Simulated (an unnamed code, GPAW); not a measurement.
## 1T-CdBr2 monolayer in an electric field

Wanted: the out-of-plane polarisability of 1T-CdBr2 monolayer.

Calculated with GPAW 26.7.0 and the unnamed code; unnamed-code plane waves; layer without images along its normal, relaxation of atoms and in-plane cell, in the first sound run; inputs show where later runs differ.

## 1. Starting point

The cell holds 3 atoms: 2 Br and 1 Cd. Cell: a = 4.070 Å, b = 4.070 Å, c = 18.169 Å, α = 90.0°, β = 90.0°, γ = 120.0°. Vacuum lies along c.

## 2. Relaxing the atoms

Forces are removed first; all later runs use this geometry.

input.yaml

```yaml
crystal:
  lattice:
    - [4.07, 0.0, 0.0]
    - [-2.035, 3.5247233934, 0.0]
    - [0.0, 0.0, 18.1689727222]
  atoms:
    - { symbol: Br, position: [0.6666666667, 0.3333333333, 0.4403110799] }
    - { symbol: Cd, position: [0.0, 0.0, 0.5] }
    - { symbol: Br, position: [0.3333333333, 0.6666666667, 0.5596889201] }
  periodic: [true, true, false]
kpoints:
  mp_grid: { grid: [9, 9, 1] }
hamiltonian:
  xc: pbe
scf:
  occupations: { method: fermi_dirac, width: 0.05 }
relax:
  f_tol: 0.01
  max_steps: 90
  cell: {}
```

Run with:

```bash
$ dft run input.yaml --threads 4 --pin off --max-ram 8192MiB --backend cpu --events-out ev --progress --plain --runs-dir out
```

Numbers of over 12 decimals in the logs are rounded to 6 here.

Output:

```text
Warning: crystal.periodic: the lattice vector that does not repeat stood 0.000° off the slab's normal, 18.169 Å along it as the deck builds it. The run solves the slab on a vector along the normal, 28.138 Å long, with every atom where it was (on the deck's vector they left 16.00 Å outside them, and the widest stretch free of ions among them is 1.08 Å). A fractional position that the run reports is one of the run's ce [...]
crystal.periodic: the lattice vector that does not repeat stood 0.000° off the slab's normal, 18.169 Å along it as the deck builds it. The run solves the slab on a vector along the normal, 28.138 Å long, with every atom where it was (on the deck's vector they left 16.00 Å outside them, and the widest stretch free of ions among them is 1.08 Å). A fractional position that the run reports is one of the run's cell, which [...]
Engine: dft, aarch64-unknown-linux-gnu
Pseudopotentials: kind: paw
Pseudopotential: Br, paw, valence charge 7, recommended cutoff 420 eV (normal), Br.paw
Pseudopotential: Cd, paw, valence charge 20, recommended cutoff 420 eV (normal), Cd.paw
Functional definition: PBE
  parameter kappa = 0.804
  parameter beta = 0.066725
  exchange = pbe_x(kappa = kappa, mu = beta*pi^2/3)
  correlation = pbe_c(beta = beta)
Crystal: 3 atoms, lattice volume = 403.656 Å³
Basis set: ecut = 420 eV, 7895 PW (Γ), exchange–correlation on 60×60×384 points (8 copies of the dense FFT grid, shifted against one another)
Bands: 21, of which v1, the nominal top of the filled ones, is band 17 counted from 1 (16 counted from 0)
Symmetry: 12 space group operations
Space group: P-3m1 (ITA 164), of the structure as read, at distance tolerance 7.4e-5 Å
k-points: 12 of 81
Non-local potential: Br, projectors of the file, l = 0: 2, l = 1: 2, l = 2: 2
Non-local potential: Cd, projectors of the file, l = 0: 3, l = 1: 2, l = 2: 2, l = 3: 1
PAW form: soft (Blöchl's): semilocal exchange-correlation on the pseudo side does not see the compensation charge
PAW one-centre angular grid: Br, 110 points (default); XC on 64 Gauss nodes
PAW one-centre angular grid: Cd, 590 points (default); XC on 64 Gauss nodes
Initial density: superposition of atomic densities (neutral atoms: chi_scale 0, normalization atom), corrected by the library's trained network
Initial wavefunctions: pseudopotential atomic-orbital guess
Functional: x = pbe(κ = 0.804, μ = 0.219515), c = pbe(β = 0.066725)
SCF iter   1: F=—  HF=-13822.027652 eV  |F-HF|=—  |Δ(HF+E_count)|=         —  Δρ=4.31e-4  dr2=4.42e-4  ethr=1.77e-3  ⟨swp⟩=17.3  Hψ=2318  notcnv=0
preconditioner: auto → Resta (q_TF=auto, 1.806 Å⁻¹)  ε∞=1.6  [insulator: Δε(μ)=3.321 eV  Ē_g=12.420 eV  σ=0.050 eV  W_gap=1.00  n_scr=34 (ndim 8)  ℏωp=9.4 eV  f_vac=0.790  D(μ)=0.00/eV (n_scr^D=0)  ε∞_Penn≈1.6  vacuum switching on, ρ_ref=1.1e-2 e/Å³]
SCF iter   2: F=—  HF=-13822.029812 eV  |F-HF|=—  |Δ(HF+E_count)|=   2.16e-3  Δρ=2.50e-4  dr2=1.57e-4  ethr=1.30e-6  ⟨swp⟩=4.5  Hψ=992  notcnv=0
SCF iter   3: F=—  HF=-13822.030188 eV  |F-HF|=—  |Δ(HF+E_count)|=   3.76e-4  Δρ=1.59e-4  dr2=6.68e-5  ethr=4.63e-7  ⟨swp⟩=3.2  Hψ=590  notcnv=0
SCF iter   4: F=—  HF=-13822.030245 eV  |F-HF|=—  |Δ(HF+E_count)|=   5.73e-5  Δρ=2.77e-5  dr2=2.77e-6  ethr=1.97e-7  ⟨swp⟩=3.1  Hψ=470  notcnv=0
SCF iter   5: F=—  HF=-13822.030248 eV  |F-HF|=—  |Δ(HF+E_count)|=   2.47e-6  Δρ=1.13e-5  dr2=3.85e-7  ethr=8.16e-9  ⟨swp⟩=3.0  Hψ=506  notcnv=0
SCF iter   6: F=-13822.030248 eV  HF=-13822.030248 eV  |F-HF|=2.00e-8  |Δ(HF+E_count)|=   9.03e-8  Δρ=3.50e-6  dr2=3.53e-8  ethr=2.94e-10  ⟨swp⟩=7.2  Hψ=1301  notcnv=0
SCF 1 converged in 6 iterations: F = -13822.030248 eV  dr2 = 3.53e-8
  greatest PAW one-centre occupation: 1.000 electrons in one spin orbital (limit 2), on the Cd atom at site 1 (counted from 0), in its partial waves of l = 0
relax step   1: F+E_penalty+E_count = -13822.03024805 eV  Δ(F+E_penalty+E_count) = +0.000e0 eV  max|allowed force component| = 3.285e0 eV/Å  Δτ_max = 0.0000 Å  P = +10.048 N/m  Ω = 403.656 Å³  fix = [c, alpha, beta]  reactions: c +0.000 N/m  (6 SCF iters, dr2 threshold 1.00e-7 eV, accepted)
Crystal: 3 atoms, lattice volume = 410.668 Å³
Basis set: ecut = 420 eV, 7955 PW (Γ), exchange–correlation on 60×60×384 points (8 copies of the dense FFT grid, shifted against one another)
Initial density: handed on by an earlier stage of this run
Initial wavefunctions: those handed on with the density
iter 1 solved again at ethr=6.64e-5 eV; its pass at ethr=3.10e-3 eV (dr2=2.26e-2 eV) is discarded
SCF iter   1: F=—  HF=-13823.072373 eV  |F-HF|=—  |Δ(HF+E_count)|=         —  Δρ=2.45e-3  dr2=2.23e-2  ethr=6.64e-5  ⟨swp⟩=2.8  Hψ=2220  notcnv=0
preconditioner: auto → Resta (q_TF=auto, 1.801 Å⁻¹)  ε∞=1.6  [insulator: Δε(μ)=3.393 eV  Ē_g=12.056 eV  σ=0.050 eV  W_gap=1.00  n_scr=34 (ndim 8)  ℏωp=9.3 eV  f_vac=0.778  D(μ)=0.00/eV (n_scr^D=0)  ε∞_Penn≈1.6  vacuum switching on, ρ_ref=1.1e-2 e/Å³]
SCF iter   2: F=—  HF=-13823.067552 eV  |F-HF|=—  |Δ(HF+E_count)|=   4.82e-3  Δρ=1.19e-3  dr2=3.16e-3  ethr=6.57e-5  ⟨swp⟩=2.1  Hψ=360  notcnv=0
SCF iter   3: F=—  HF=-13823.067656 eV  |F-HF|=—  |Δ(HF+E_count)|=   1.04e-4  Δρ=3.33e-4  dr2=2.97e-4  ethr=9.30e-6  ⟨swp⟩=2.6  Hψ=400  notcnv=0
SCF iter   4: F=—  HF=-13823.067814 eV  |F-HF|=—  |Δ(HF+E_count)|=   1.58e-4  Δρ=1.35e-4  dr2=6.78e-5  ethr=8.73e-7  ⟨swp⟩=3.0  Hψ=558  notcnv=0
SCF iter   5: F=—  HF=-13823.067798 eV  |F-HF|=—  |Δ(HF+E_count)|=   1.58e-5  Δρ=2.50e-5  dr2=1.74e-6  ethr=1.99e-7  ⟨swp⟩=3.0  Hψ=491  notcnv=0
SCF iter   6: F=-13823.067800 eV  HF=-13823.067800 eV  |F-HF|=2.43e-8  |Δ(HF+E_count)|=   1.42e-6  Δρ=4.86e-6  dr2=8.37e-8  ethr=8.82e-10  ⟨swp⟩=7.2  Hψ=1270  notcnv=0
SCF 2 converged in 6 iterations: F = -13823.067800 eV  dr2 = 8.37e-8
relax step   2: F+E_penalty+E_count = -13823.06779961 eV  Δ(F+E_penalty+E_count) = -1.038e0 eV  max|allowed force component| = 1.574e0 eV/Å  Δτ_max = 0.1950 Å  P = +3.773 N/m  Ω = 410.668 Å³  energy of the carried Pulay correction = -2.944e-4 eV  fix = [c, alpha, beta]  reactions: c +0.000 N/m  (6 SCF iters, dr2 threshold 3.00e-7 eV, accepted)
Crystal: 3 atoms, lattice volume = 407.249 Å³
Basis set: ecut = 420 eV, 7931 PW (Γ), exchange–correlation on 60×60×384 points (8 copies of the dense FFT grid, shifted against one another)
iter 1 solved again at ethr=9.49e-5 eV; its pass at ethr=3.10e-3 eV (dr2=3.23e-2 eV) is discarded
SCF iter   1: F=—  HF=-13823.439068 eV  |F-HF|=—  |Δ(HF+E_count)|=         —  Δρ=2.24e-3  dr2=2.56e-2  ethr=9.49e-5  ⟨swp⟩=2.1  Hψ=1971  notcnv=0
preconditioner: auto → Resta (q_TF=auto, 1.804 Å⁻¹)  ε∞=1.6  [insulator: Δε(μ)=3.382 eV  Ē_g=11.805 eV  σ=0.050 eV  W_gap=1.00  n_scr=34 (ndim 8)  ℏωp=9.4 eV  f_vac=0.766  D(μ)=0.00/eV (n_scr^D=0)  ε∞_Penn≈1.6  vacuum switching on, ρ_ref=1.0e-2 e/Å³]
SCF iter   2: F=—  HF=-13823.433086 eV  |F-HF|=—  |Δ(HF+E_count)|=   5.98e-3  Δρ=1.09e-3  dr2=3.52e-3  ethr=7.53e-5  ⟨swp⟩=2.1  Hψ=413  notcnv=0
SCF iter   3: F=—  HF=-13823.432681 eV  |F-HF|=—  |Δ(HF+E_count)|=   4.05e-4  Δρ=3.58e-4  dr2=6.20e-4  ethr=1.04e-5  ⟨swp⟩=2.7  Hψ=434  notcnv=0
SCF iter   4: F=—  HF=-13823.432645 eV  |F-HF|=—  |Δ(HF+E_count)|=   3.58e-5  Δρ=8.16e-5  dr2=2.26e-5  ethr=1.82e-6  ⟨swp⟩=3.2  Hψ=473  notcnv=0
SCF iter   5: F=—  HF=-13823.432752 eV  |F-HF|=—  |Δ(HF+E_count)|=   1.07e-4  Δρ=3.03e-5  dr2=2.62e-6  ethr=6.66e-8  ⟨swp⟩=3.2  Hψ=524  notcnv=0
SCF iter   6: F=-13823.432753 eV  HF=-13823.432753 eV  |F-HF|=5.59e-8  |Δ(HF+E_count)|=   6.88e-7  Δρ=4.76e-6  dr2=6.25e-8  ethr=8.82e-10  ⟨swp⟩=5.1  Hψ=1433  notcnv=0
SCF 3 converged in 6 iterations: F = -13823.432753 eV  dr2 = 6.25e-8
relax step   3: F+E_penalty+E_count = -13823.43275266 eV  Δ(F+E_penalty+E_count) = -3.650e-1 eV  max|allowed force component| = 4.229e-1 eV/Å  Δτ_max = 0.1946 Å  P = +0.767 N/m  Ω = 407.249 Å³  energy of the carried Pulay correction = -1.519e-4 eV  fix = [c, alpha, beta]  reactions: c +0.000 N/m  (6 SCF iters, dr2 threshold 3.00e-7 eV, accepted)
[...]
relax step   4: F+E_penalty+E_count = -13823.45692962 eV  Δ(F+E_penalty+E_count) = -2.418e-2 eV  max|allowed force component| = 2.229e-1 eV/Å  Δτ_max = 0.1356 Å  P = -0.517 N/m  Ω = 403.418 Å³  energy of the carried Pulay correction = +1.018e-5 eV  fix = [c, alpha, beta]  reactions: c -0.000 N/m  (6 SCF iters, dr2 threshold 3.00e-7 eV, accepted)
[...]
relax step   5: F+E_penalty+E_count = -13823.46715844 eV  Δ(F+E_penalty+E_count) = -1.023e-2 eV  max|allowed force component| = 1.365e-2 eV/Å  Δτ_max = 0.0448 Å  P = -0.103 N/m  Ω = 404.049 Å³  energy of the carried Pulay correction = -1.672e-5 eV  fix = [c, alpha, beta]  reactions: c -0.000 N/m  (5 SCF iters, dr2 threshold 3.00e-7 eV, accepted)
[...]
relax step   6: F+E_penalty+E_count = -13823.46730609 eV  Δ(F+E_penalty+E_count) = -1.476e-4 eV  max|allowed force component| = 4.823e-5 eV/Å  Δτ_max = 0.0012 Å  P = -0.046 N/m  Ω = 403.415 Å³  energy of the carried Pulay correction = +1.030e-5 eV  fix = [c, alpha, beta]  reactions: c -0.000 N/m  (4 SCF iters, dr2 threshold 1.78e-8 eV, accepted)
Initial wavefunctions: pseudopotential atomic-orbital guess (no wavefunctions were taken with the density)
iter 1 solved again at ethr=5.61e-7 eV; its pass at ethr=3.10e-3 eV (dr2=1.91e-4 eV) is discarded
SCF iter   1: F=—  HF=-13823.467178 eV  |F-HF|=—  |Δ(HF+E_count)|=         —  Δρ=2.03e-6  dr2=7.18e-9  ethr=5.61e-7  ⟨swp⟩=5.0  Hψ=3154  notcnv=0
eigensolver tolerance schedule: the retry pair's looser diagonalisation over-reported the residual by 26577.97 of it (diagonalisation noise at an unbounded share of the residual, at the tolerance the schedule requests for it); recorded, not acted on — ethr = c·dr2/N_el stays at c = 1.0e-1
preconditioner: auto → Resta (q_TF=auto, 1.807 Å⁻¹)  ε∞=1.6  [insulator: Δε(μ)=3.234 eV  Ē_g=11.702 eV  σ=0.050 eV  W_gap=1.00  n_scr=34 (ndim 8)  ℏωp=9.4 eV  f_vac=0.761  D(μ)=0.00/eV (n_scr^D=0)  ε∞_Penn≈1.6  vacuum switching on, ρ_ref=9.9e-3 e/Å³]
SCF iter   2: F=—  HF=-13823.467298 eV  |F-HF|=—  |Δ(HF+E_count)|=   1.20e-4  Δρ=9.21e-7  dr2=2.53e-9  ethr=2.11e-11  ⟨swp⟩=6.0  Hψ=1024  notcnv=0
SCF iter   3: F=—  HF=-13823.467298 eV  |F-HF|=—  |Δ(HF+E_count)|=  1.09e-11  Δρ=5.14e-7  dr2=7.11e-10  ethr=7.44e-12  ⟨swp⟩=2.7  Hψ=422  notcnv=0
SCF iter   4: F=—  HF=-13823.467298 eV  |F-HF|=—  |Δ(HF+E_count)|=  7.93e-10  Δρ=1.20e-7  dr2=5.38e-11  ethr=2.09e-12  ⟨swp⟩=2.3  Hψ=411  notcnv=0
SCF iter   5: F=-13823.467298 eV  HF=-13823.467298 eV  |F-HF|=5.46e-12  |Δ(HF+E_count)|=  5.64e-11  Δρ=8.76e-8  dr2=1.52e-11  ethr=1.00e-12  ⟨swp⟩=9.0  Hψ=1642  notcnv=0
SCF 7 converged in 5 iterations: F = -13823.467298 eV  dr2 = 1.52e-11
relax step   7: F+E_penalty+E_count = -13823.46729783 eV  Δ(F+E_penalty+E_count) = +8.262e-6 eV  max|allowed force component| = 5.910e-5 eV/Å  Δτ_max = 0.0000 Å  P = -0.048 N/m  Ω = 403.415 Å³  fix = [c, alpha, beta]  reactions: c -0.000 N/m  stress off target by 4.82e-2 N/m on what of the cell is left free  SCF on the basis re-selected at this cell (its energy is not comparable with the rows above)  (5 SCF iters)
basis re-selected at this cell: Δ(F+E_penalty+E_count) = +8.262e-6 eV, ΔP = -0.003 N/m vs the last step (what re-selecting the basis moved, of the pressure what is left beyond the Pulay correction that the steps carried, after the strain that the cell walked since its last selection, with what the two solves' SCF thresholds leave and, on support functions, any second-order correction that the steps lacked; it is no m [...]
SCF converged after 5 iterations
Free energy (F): -13823.467298 eV
Harris-Foulkes:  -13823.467298 eV  (|F-HF|=5.46e-12)
Internal energy: -13823.467298 eV  (E = F + TS)
E sigma→0 (E₀):  -13823.467298 eV
Fermi energy:    -5.623522 eV
--- Per-component energies (eV) ---
  E_band       = -953.508929
  E_kinetic    = 769.738695
  E_local      = -46169.890174  (includes V_loc(G=0)·N_el)
  E_nonlocal   = 175.547139
  E_hartree    = 22631.766015
  E_xc         = -703.855511
  E_vxc        = -426.297532  (∫ρ·V_xc dr)
  E_paw        = -8578.370075  (= ΣΔE_a)
  E_vpaw       = -566.138809  (= ΣTr[D̂ρ^β])
  E_aug_tail   = 0.000014  (compensation charges beyond the density's cutoff)
  E_ewald      = 18051.596600
  E_smearing   = -0.000000  (= −TS)
  E_closure    = 0.000000  (closes the sum)
  Σ components = -13823.467298   (vs F -13823.467298, Δ=0.00e0)
--- Forces (eV/Å), atoms counted from 1 ---
  atom   1  Br     0.00000000    -0.00000000     0.00005910
  atom   2  Cd     0.00000000     0.00000000     0.00000000
  atom   3  Br    -0.00000000     0.00000000    -0.00005910
  max |Σ_I F_I| component: 6.78e-21 eV/Å
--- 2D stress c σ (N/m, compression-positive) ---
       -0.048196       0.000000       0.000000
        0.000000      -0.048196       0.000000
        0.000000       0.000000      -0.000000
  P = ½ c Tr σ = -0.0482 N/m
--- Relaxed structure (6 steps of the walk, 6 accepted, 1 SCFs on fresh bases) ---
  F+E_penalty+E_count = -13823.46729783 eV   max|allowed force component| = 5.910e-5 eV/Å   (the final SCF, on the basis selected at the relaxed cell)
  cell:  # Å, volume = 403.4147 Å³
    - [4.068782, 0, 0]
    - [-2.034391, 3.523668, 0]
    - [0, 0, 28.137945]
  atoms:
    - { symbol: Br, position: [0.666667, 0.333333, 0.267283] }
    - { symbol: Cd, position: [0, 0, 0.322855] }
    - { symbol: Br, position: [0.333333, 0.666667, 0.378428] }
```

Wall time 11 s (4 threads of Arm Neoverse V1, shared host); peak memory 0.68 GiB; 40 s of CPU time.

The steps of the relaxation:

```csv
step,energy less that of the first step (eV),largest force component (eV/Å),volume (Å³)
1,0.0000,3.2845,403.66
2,-1.0376,1.5737,410.67
3,-1.4025,0.4229,407.25
4,-1.4267,0.2229,403.42
5,-1.4369,0.0136,404.05
6,-1.4371,0.0000,403.41
7*,-1.4371,0.0001,403.41
```

Relaxation steps marked * repeat the geometry before them on a plane-wave basis chosen anew for their cell, so energy and pressure can jump there.

Forces are held to the 12 operations that the run works with; a distortion that breaks them can't arise in this run.

```csv
cell as run,before,after,change
a (Å),4.070,4.069,-0.0 %
b (Å),4.070,4.069,-0.0 %
```

The atoms that moved most (Å, along periodic axes as changes of fractional coordinates times the final cell, across vacuum about the mean position):

```csv
atom,dx,dy,dz,length
Br3,0.000,0.000,0.479,0.479
Br1,0.000,0.000,-0.479,0.479
```

The relaxed structure:

```xyz
3
Lattice="4.0688 0.0000 0.0000 -2.0344 3.5237 0.0000 0.0000 0.0000 28.1379" Properties=species:S:1:pos:R:3
Br    2.0344    1.1746    7.5208
Cd    0.0000    0.0000    9.0845
Br    0.0000    2.3491   10.6482
```

This step gave:

* free energy: -13823.4673 eV
* gap by band count: 3.234 eV
* symmetry operations: 12

The relaxation lowered the energy of the cell by 1.44 eV.

## 3. The slab's potential

The work function is the vacuum plateau of the electrostatic potential less the Fermi level; a dipole layer lets the two faces have plateaus of their own.

This step: GPAW, PAW setups; slab in vacuum (GPAW 26.7.0).

The cell differs from the one that the last finished run ended in (c 28.138 → 19.127 Å).

run.py

```python
import json
import numpy as np
from ase import Atoms
from gpaw import GPAW, PW

slab = Atoms(
    ['Br', 'Cd', 'Br'],
    positions=[
        [2.03439, 1.17456, 8.00000],
        [0.00000, 0.00000, 9.56369],
        [0.00000, 2.34911, 11.12738]],
    cell=[[4.06878, -0.0, 0.0], [-2.03439, 3.52367, 0.0], [0.0, 0.0, 19.1274]],
    pbc=[True, True, False])

slab.calc = GPAW(mode=PW(400), xc='PBE', kpts={'size': (9, 9, 1), 'gamma': True},
                 occupations={'name': 'fermi-dirac', 'width': 0.05}, nbands='160%',
                 convergence={'density': 1e-05}, maxiter=200,
                 poissonsolver={'dipolelayer': 'xy'},
                 symmetry={'tolerance': 1e-3}, txt='slab.txt')
result = {}
energy = slab.get_potential_energy()
fermi = slab.calc.get_fermi_level()
v = slab.calc.get_electrostatic_potential().mean((0, 1)) - fermi
n = slab.calc.get_pseudo_density().mean((0, 1))
L = slab.cell[2, 2]
z = np.arange(len(v)) * L / len(v)
low, high = slab.positions[:, 2].min(), slab.positions[:, 2].max()
below, above = np.interp([low - 5.8, high + 5.8], z, v)
slopes = [np.interp(x, z, np.gradient(v, z)) for x in (low - 5.8, high + 5.8)]
eps = np.array([[slab.calc.get_eigenvalues(k, s) for k in range(len(slab.calc.get_ibz_k_points()))]
                for s in range(slab.calc.get_number_of_spins())]) - fermi
top, bottom = eps[eps < 0].max(), eps[eps > 0].min()
dipole = slab.get_dipole_moment()[2]
print(f'energy {energy:.4f} eV, Fermi level {fermi:.4f} eV, dipole {dipole:.5f} e A')
print(f'potential 5.8 A off the faces, from the Fermi level: lower {below:.4f} eV, upper {above:.4f} eV')
print(f'slope of the potential there: lower {slopes[0]:.5f}, upper {slopes[1]:.5f} eV/A')
print(f'nearest levels on the mesh: {top:.4f} and {bottom:.4f} eV')
print('magnetic moment', round(slab.get_magnetic_moment(), 3))
result.update(energy=energy, fermi=fermi, dipole=dipole, below=below, above=above, slopes=slopes, edges=[top, bottom],
              z=z.tolist(), v=v.tolist(), n=n.tolist(), positions=slab.positions.tolist(),
              forces=slab.get_forces(apply_constraint=False).tolist(), moments=slab.get_magnetic_moments().tolist())
json.dump(result, open('result.json', 'w'))
```

Run with:

```bash
$ OMP_NUM_THREADS=1 OPENBLAS_NUM_THREADS=1 python run.py
```

Output:

```text
energy -6.7089 eV, Fermi level -2.5889 eV, dipole -0.00032 e A
potential 5.8 A off the faces, from the Fermi level: lower 5.3700 eV, upper 5.3728 eV
slope of the potential there: lower 0.00002, upper -0.00002 eV/A
nearest levels on the mesh: -1.9338 and 1.2898 eV
magnetic moment 0.0
```

Numbers from this step:

```yaml
dipole_along_the_normal: -3.20e-4 e·Å
levels_nearest_the_fermi_level_on_the_mesh: -1.934, 1.290 eV from the Fermi level
upper_work_function: 5.373 eV
lower_work_function: 5.370 eV
upper_ionisation_energy: 7.307 eV
```

Electrostatic potential energy of an electron (without an applied field's), less the Fermi level, planar mean against z:

```csv
z (Å),"electrostatic potential energy of an electron (without an applied field's), less the Fermi level, planar mean (eV)"
0.0,5.37
0.5,5.37
1.0,5.37
1.5,5.37
2.0,5.37
2.5,5.37
3.0,5.37
3.5,5.37
4.0,5.37
4.5,5.37
5.0,5.37
5.5,5.36
6.0,5.30
6.5,5.03
7.0,3.69
7.5,-2.04
8.0,-10.1
8.5,-4.17
9.0,-3.80
9.5,-10.1
10.0,-5.46
10.5,-2.92
11.0,-9.56
11.5,-4.61
12.0,2.88
12.5,4.86
13.0,5.27
13.5,5.35
14.0,5.37
14.5,5.37
15.0,5.37
15.5,5.37
16.0,5.37
16.5,5.37
17.0,5.37
17.5,5.37
18.0,5.37
18.5,5.37
19.0,5.37
```

Pseudo valence density, planar mean against z:

z (Å), pseudo valence density, planar mean (e/Å³) and a bar from the least value:
```
     0.00      0.000 
     0.43      0.000 
     1.06      0.000 
     1.49      0.000 
     2.13      0.000 
     2.55      0.000 
     2.98      0.000 
     3.61      0.000 
     4.04      0.000 
     4.68      0.000 
     5.10      0.000 
     5.53      0.001 
     6.16      0.006 
     6.59      0.025 #
     7.23      0.163 #######
     7.65      0.283 ############
     8.08      0.279 ############
     8.71      0.308 #############
     9.14      0.447 ###################
     9.78      0.691 ##############################
    10.20      0.328 ##############
    10.84      0.314 ##############
    11.26      0.274 ############
    11.69      0.241 ##########
    12.33      0.049 ##
    12.75      0.013 #
    13.39      0.002 
    13.81      0.000 
    14.24      0.000 
    14.88      0.000 
    15.30      0.000 
    15.94      0.000 
    16.36      0.000 
    16.79      0.000 
    17.43      0.000 
    17.85      0.000 
    18.49      0.000 
    18.91      0.000
```

The layer is gapped, so the Fermi level lies somewhere inside the gap, set by smearing and numerics, and these work functions are no property of the material; the band edges below the vacuum level are. The potential is flat to 2.4e-5 eV/Å where it is read, so the vacuum is wide enough. The geometry is the other program's minimum; here the largest force on a free atom is 0.0059 eV/Å.

(Part 1 of 2 ends here.)

[Logs are printed without paths, hosts, clocks, repeated set-up lines and the standing remarks that a program may print on its own settings, such as how far it seeks lower states.]

[Hosts, paths, dates, database ids (printed as entryN), source tags and the programs' standing remarks are cut or masked in the printed files.]
